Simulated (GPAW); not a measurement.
# wurtzite (GaN)₁₋ₓ(InN)ₓ at x = 0.875: the N K absorption edge, part 3 of 3

What does the N K edge look like in wurtzite (GaN)₁₋ₓ(InN)ₓ at x = 0.875?

GPAW 26.7.0; X-ray absorption from dipole matrix elements to empty bands, plane-wave PAW LDA.

So far. Step 5 (Spectrum with XCH, N atom 2): Main maxima below 24 eV (height): 3.6 eV (3.26), 5.9 eV (1.18) and 20.0 eV (1.01). A K edge sees empty p states on the absorber. Step 5 (Spectrum with XCH, N atom 2): The total-energy difference is 401.36 eV. One term is added: -7.76 eV, since the hole is spin-paired here and a spin-polarised one costs that much less in the free atom (computed apart). The photon energy is then 393.60 eV.

## Step 7: Spectrum with XCH, Ga atom 1

The holes are 5.6 Å apart. The excited electron is kept in the cell, where it fills the lowest empty states and screens the hole. After the field has converged, empty bands are computed with the density fixed and the dipole matrix elements are summed.

The absorber has 1 N at 1.98 Å, 1 N at 1.99 Å and 2 N at 2.00 Å (tetrahedral).

xas.py reads:

```python
import numpy as np
from ase import Atoms
from ase.parallel import parprint, paropen
from gpaw import GPAW, PW, FermiDirac, Mixer, MixerDif, setup_paths
from gpaw.test import gen
setup_paths.insert(0, '.')
gen('Ga', name='fch1s', xcname='LDA', corehole=(1, 0, 1), write_xml=True)
from gpaw.mpi import world
world.barrier()

atoms = Atoms('GaNInNInNInNInNInNInNInN',
    cell=[[7.001, 0, 0],
     [0, 6.063044, 0],
     [0, 0, 5.63825]],
    scaled_positions=[[0.9995882, 0.9997887, 0.9999264],
     [0.9994075, 0.3100056, 0.1168649],
     [0.9997797, 0.3260129, 0.5005418],
     [0.9997752, 0.0001551, 0.6482431],
     [0.2435739, 0.5005934, 0.0006936],
     [0.2336897, 0.842968, 0.1156552],
     [0.2445409, 0.8365283, 0.500843],
     [0.2475584, 0.5011315, 0.618812],
     [0.4996225, 0.0003366, 0.0013956],
     [0.4994057, 0.3389714, 0.1188544],
     [0.4997204, 0.3349929, 0.5011133],
     [0.4998251, 0.9982921, 0.6184701],
     [0.7552481, 0.5004423, 0.0006063],
     [0.7654592, 0.8428388, 0.1154801],
     [0.7550737, 0.8364828, 0.5007195],
     [0.7519454, 0.5010601, 0.6187171]],
    pbc=True)
atoms.calc = calc = GPAW(legacy_gpaw=True, mode=PW(500, force_complex_dtype=True), xc='LDA', setups={0: 'fch1s'},
    kpts={'size': (3, 3, 3), 'gamma': True}, occupations=FermiDirac(0.1),
    charge=-1, mixer=Mixer(0.1, 5, 50), maxiter=150,
    convergence={'density': 0.0001, 'eigenstates': 1e-6}, txt='scf.txt')
energy = atoms.get_potential_energy() + calc.get_reference_energy()
ef = calc.get_fermi_level()
out = dict(energy=energy, fermi=ef, forces=atoms.get_forces().tolist())
parprint(f'all-electron energy {energy:.4f} eV, Fermi level {ef:.4f} eV')
ev = np.array([[calc.get_eigenvalues(k, s) for k in range(len(calc.get_ibz_k_points()))] for s in range(calc.get_number_of_spins())])
out['homo'], out['lumo'], out['counts'] = ev[ev < ef].max(), ev[ev > ef].min(), sorted(set((ev < ef).sum((0, 2)).tolist()))
out['filled'] = (ev[:, 0] < ef).sum(1).tolist()

from ase.units import Ha
from gpaw.xas import dipole_matrix_elements
nb = int(calc.get_number_of_electrons() / 2) + 124
top, nb = nb, nb + 8 + nb // 12
nscf = calc.fixed_density(kpts={'size': (4, 4, 4), 'gamma': True}, nbands=nb,
    convergence={'bands': top, 'eigenstates': 5e-3}, maxiter=60, txt='nscf.txt')
cell = atoms.cell.array
ops = [cell.T @ U.T @ np.linalg.inv(cell.T) for U in nscf.wfs.kd.symmetry.op_scc]
E = np.arange(-6, 30, 0.1)
fwhm = np.interp(E, [4, 25], [1.82, 3.5])
Y, X, zero, highest = 0, 0, 1e9, 1e9
for spin in range(nscf.get_number_of_spins()):
    wfs = nscf.wfs
    mine = wfs.bd.get_slice()  # this rank's bands
    A = dipole_matrix_elements(wfs.setups[0])
    eps = np.zeros((wfs.kd.nibzkpts, nb))
    d = np.zeros((3, A.shape[1], wfs.kd.nibzkpts, nb), complex)
    for kpt in wfs.kpt_u:
        if kpt.s == spin and 0 in kpt.P_ani:
            eps[kpt.k, mine] = kpt.eps_n * Ha
            d[:, :, kpt.k, mine] = (kpt.weight * wfs.nspins / 2) ** 0.5 * np.inner(A, kpt.P_ani[0])
    world.sum(eps)
    world.sum(d)
    T = np.einsum('amkn,bmkn->abkn', d, d.conj()).real
    T = sum(np.einsum('ai,ijkn,bj->abkn', R, T, R) for R in ops) / len(ops)
    empty = eps > ef
    zero, highest = min(zero, eps[empty].min()), min(highest, eps[:, top - 1].min())
    lines = [(eps, T, empty)] if spin == 0 else lines + [(eps, T, empty)]
for eps, T, empty in lines:
    f = np.einsum('aakn->akn', T).reshape(3, -1)
    x = eps.ravel() - zero
    w = np.interp(x, E, fwhm) / 2.35482
    g = np.exp(-0.5 * ((E[:, None] - x) / w) ** 2) / (w * (2 * np.pi) ** 0.5)
    Y = Y + (f * empty.ravel()) @ g.T
    X = X + (f * ~empty.ravel()) @ g.T
out.update(E=E.round(2).tolist(), xas=Y.tolist(), xes=X.tolist(), zero=zero, valid=highest - zero, nk=len(eps), nb=nb)
for i in range(0, len(E), 10):
    parprint(f'{E[i]:7.2f}', *(f'{v:10.3e}' for v in Y[:, i]))
import json
with paropen('out.json', 'w') as f:
    json.dump(out, f)
```

Launch:

```sh
$ OMP_NUM_THREADS=1 mpirun -n 4 gpaw python xas.py
```

Numbers of over 12 decimals in the logs are rounded to 6 here.

Log:

```text
Input parameters:
  charge: -1
  convergence: {density: 0.0001,
                eigenstates: 1e-06}
  kpts: {gamma: True,
         size: (3, 3, 3)}
  maxiter: 150
  mixer: {backend: pulay,
          beta: 0.1,
          method: separate,
          nmaxold: 5,
          weight: 50}
  mode: {ecut: 500.0,
         force_complex_dtype: True,
         name: pw}
  occupations: {fixmagmom: False,
[...]
*p    :     0.576803
*d    :     0.000000
--------------------------------

Diagonalizing with gridspacing h=0.050

state   all-electron     PAW
-------------------------------
4s:      -0.729245    -0.729478
4p:      -0.423197    -0.423398
*d:                   -0.111370
*f:                   -0.021469
-------------------------------
all-electron energy -1173131.3949 eV, Fermi level 8.4787 eV
[...]
28.00  7.312e-08  7.637e-08  7.866e-08
  29.00  7.370e-08  7.808e-08  7.427e-08
[key lines of the parts left out:]
Converged after 16 iterations.
Dipole moment: (0.601019, 6.706367, -6.761020) |e|*Ang
Free energy:   -105.905422
Fermi level: 8.47875
```

It took 5 min on 4 MPI ranks of Arm Neoverse V1, shared host; peak memory 0.67 GiB; 20 min of CPU time.

The Ga K spectrum, Ga atom 1, excited-electron core hole (neutral cell) (energy from the lowest empty level; intensity scaled to a mean of 1 over the first 20 eV):

| E (eV) | isotropic | ε ∥ x | ε ∥ y | ε ∥ z |
| --- | --- | --- | --- | --- |
| -2.0 | 0.00 | 0.00 | 0.00 | 0.00 |
| -1.0 | 0.03 | 0.03 | 0.03 | 0.03 |
| 0.0 | 0.23 | 0.23 | 0.24 | 0.21 |
| 1.0 | 0.58 | 0.56 | 0.58 | 0.59 |
| 2.0 | 0.73 | 0.75 | 0.72 | 0.71 |
| 3.0 | 0.83 | 0.84 | 0.78 | 0.87 |
| 4.0 | 1.23 | 1.08 | 1.07 | 1.53 |
| 5.0 | 1.91 | 1.94 | 1.90 | 1.90 |
| 6.0 | 2.19 | 2.54 | 2.49 | 1.54 |
| 7.0 | 1.56 | 1.72 | 1.78 | 1.18 |
| 8.0 | 1.06 | 0.97 | 0.99 | 1.20 |
| 9.0 | 0.85 | 0.72 | 0.67 | 1.16 |
| 10.0 | 0.61 | 0.52 | 0.50 | 0.81 |
| 11.0 | 0.52 | 0.46 | 0.49 | 0.62 |
| 12.0 | 0.62 | 0.57 | 0.59 | 0.70 |
| 13.0 | 0.86 | 0.81 | 0.81 | 0.97 |
| 14.0 | 1.11 | 1.07 | 1.06 | 1.20 |
| 15.0 | 1.17 | 1.21 | 1.18 | 1.11 |
| 16.0 | 1.06 | 1.15 | 1.17 | 0.88 |
| 17.0 | 0.93 | 0.98 | 1.07 | 0.73 |
| 18.0 | 0.83 | 0.86 | 0.94 | 0.68 |
| 19.0 | 0.76 | 0.77 | 0.81 | 0.69 |
| 20.0 | 0.71 | 0.70 | 0.71 | 0.74 |
| 21.0 | 0.68 | 0.64 | 0.63 | 0.76 |
| 22.0 | 0.62 | 0.59 | 0.56 | 0.70 |
| 23.0 | 0.55 | 0.54 | 0.50 | 0.62 |
| 24.0 | 0.49 | 0.49 | 0.44 | 0.55 |
| 25.0 | 0.45 | 0.44 | 0.41 | 0.51 |
| 26.0 | 0.43 | 0.40 | 0.39 | 0.48 |
| 27.0 | 0.41 | 0.39 | 0.40 | 0.45 |

Main maxima below 26 eV (height): 5.8 eV (2.22) and 14.8 eV (1.17). 

The energy difference (zero at 10381 eV) isn't read as a photon energy: for so heavy an absorber the terms left out (the hole's spin, the functional's error) amount to tens of eV or more.

## Step 8: Outcome

| Item | Value |
| --- | --- |
| absorber and edge | N K, atom 2 of the ground-state input (counted from 1) |
| surroundings | 1 Ga at 1.99 Å and 3 In at 2.16 Å (distorted tetrahedral) |
| highest intensity below 16 eV | 3.6 eV above the zero, height 3.26 |
| photon energy of the zero, with the added terms | 393.6 eV (raw 401.4 eV; LDA puts this hole about 4 eV below PBE, itself good to a few eV) |

The N K edge of atom 2, with 1 Ga at 1.99 Å and 3 In at 2.16 Å (distorted tetrahedral), has its highest intensity of the first 16 eV at 3.6 eV above the zero, near 397 eV in photon energy (LDA puts this hole about 4 eV below PBE, itself good to a few eV), 3.3 times the mean level of the first 20 eV (Gaussian full width 0.9 eV up to 4 eV, rising linearly to 3.5 eV at 25 eV). At the N K edge of atom 2 polarisation matters most near 3.7 eV, where the curves differ by 2.2 on this scale. The cell shows no gap over 0.35 eV; the host's own band filling, the defect's levels or the functional may be the cause. The holes are only 5.6 Å apart, so the shape is probably not converged with cell size; no larger cell was run here. The mesh is coarse (0.28 Å⁻¹ between points), so small maxima may be mesh ripples. Lifetime broadening is put in by hand, and intensities beyond about 20 eV depend on it and on the partial waves; weight that the partial waves miss at high energy is lost.

[Banner, clock and machine lines of the logs are left out without a mark of their own.]

[Logs are printed without paths, hosts, clocks, repeated set-up lines and the standing remarks that a program may print on its own settings, such as how far it seeks lower states.]

[Hosts, paths, dates, database ids (printed as entryN), source tags and the programs' standing remarks are cut or masked in the printed files.]

[Lists of maxima count a maximum above −3 eV only where it reaches 4 % of the highest in the window and stands out from its surroundings by 2 % of it (1.5 % where it reaches 55 %); shoulders and weaker maxima are passed over, and of the rest the first, up to two pre-edge ones and the few strongest are named.]
